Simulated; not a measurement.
Records of electronic-structure calculations.

Simulated STM of Ir(110)-(2x1)-As, longbridge site. The cell holds 11 atoms: 10 Ir and 1 As. Cell: a = 3.840 Å, b = 5.431 Å, c = 24.259 Å, α = 90.0°, β = 90.0°, γ = 90.0°. Vacuum lies along c. The calculation used plane-wave DFT, PBE, built-in PAW; Tersoff-Hamann images (and 3 further levels or steps), with cutoff 420 eV, 16×12×1 k-mesh, Fermi-Dirac occupations, smearing width 0.05 eV, surface Ir(110)-(2x1)-As, longbridge site, biases (-0.05, -0.4, -1.2, 0.05, 0.4, 1.2) V, heights (3, 5) Å in one of its runs. The work function is 4.38 eV and the filled states, sample bias -0.05 V, setpoint the mean density at 3 Å are corrugation 0.84 Å, highest over As. The filled states, sample bias -0.05 V, setpoint the mean density at 5 Å are corrugation 0.38 Å, highest over As, the filled states, sample bias -0.4 V, setpoint the mean density at 3 Å are corrugation 0.98 Å, highest over As and the filled states, sample bias -0.4 V, setpoint the mean density at 5 Å are corrugation 0.50 Å, highest over As. The filled states, sample bias -1.2 V, setpoint the mean density at 3 Å are corrugation 1.1 Å, highest over As, the filled states, sample bias -1.2 V, setpoint the mean density at 5 Å are corrugation 0.58 Å, highest over As and the empty states, sample bias +0.05 V, setpoint the mean density at 3 Å are corrugation 0.79 Å, highest over As. The empty states, sample bias +0.05 V, setpoint the mean density at 5 Å are corrugation 0.35 Å, highest over As and the empty states, sample bias +0.4 V, setpoint the mean density at 3 Å are corrugation 0.67 Å, highest over As. The empty states, sample bias +0.4 V, setpoint the mean density at 5 Å are corrugation 0.27 Å, highest over As and the empty states, sample bias +1.2 V, setpoint the mean density at 3 Å are corrugation 0.79 Å, highest over As. The empty states, sample bias +1.2 V, setpoint the mean density at 5 Å are corrugation 0.33 Å, highest over As. It took 6 runs, 15 min in all on 4 threads of Arm Neoverse V2, shared host (the runs of this entry). The bright spots lie over As in the filled states and over As in the empty states, with corrugations from 0.27 to 1.1 Å. Between 3 and 5 Å the density falls as exp(−2κz) with κ from 1.07 to 1.24 Å⁻¹, so the current drops by a factor of 8.5 to 12 per ångström. The program's warnings: xc potential rough in thin density. Windows of 0.1 eV or less hold few states of the mesh, so their images are sensitive to sampling. The in-plane cell was held at the value typed in, not relaxed. Spin-orbit coupling is left out, which matters for the bands of elements this heavy.

```
Ir As
1.0
     3.84000    0.00000    0.00000
     0.00000    5.43058    0.00000
     0.00000    0.00000   24.25924
Ir As
10 1
Direct
  0.00000 0.00000 0.35038
  0.00000 0.50000 0.35038
  0.50000 0.25000 0.40635
  0.50000 0.75000 0.40635
  0.00000 0.00000 0.46121
  0.00000 0.50000 0.46050
  0.50000 0.25280 0.51949
  0.50000 0.74720 0.51949
  0.00000 0.00000 0.57351
  0.00000 0.50000 0.57047
  0.50000 0.00000 0.63135
```

[Logs are printed without paths, hosts, clocks, repeated set-up lines and the standing remarks that a program may print on its own settings, such as how far it seeks lower states.]

[Hosts, paths, dates, database ids (printed as entryN), source tags and the programs' standing remarks are cut or masked in the printed files.]
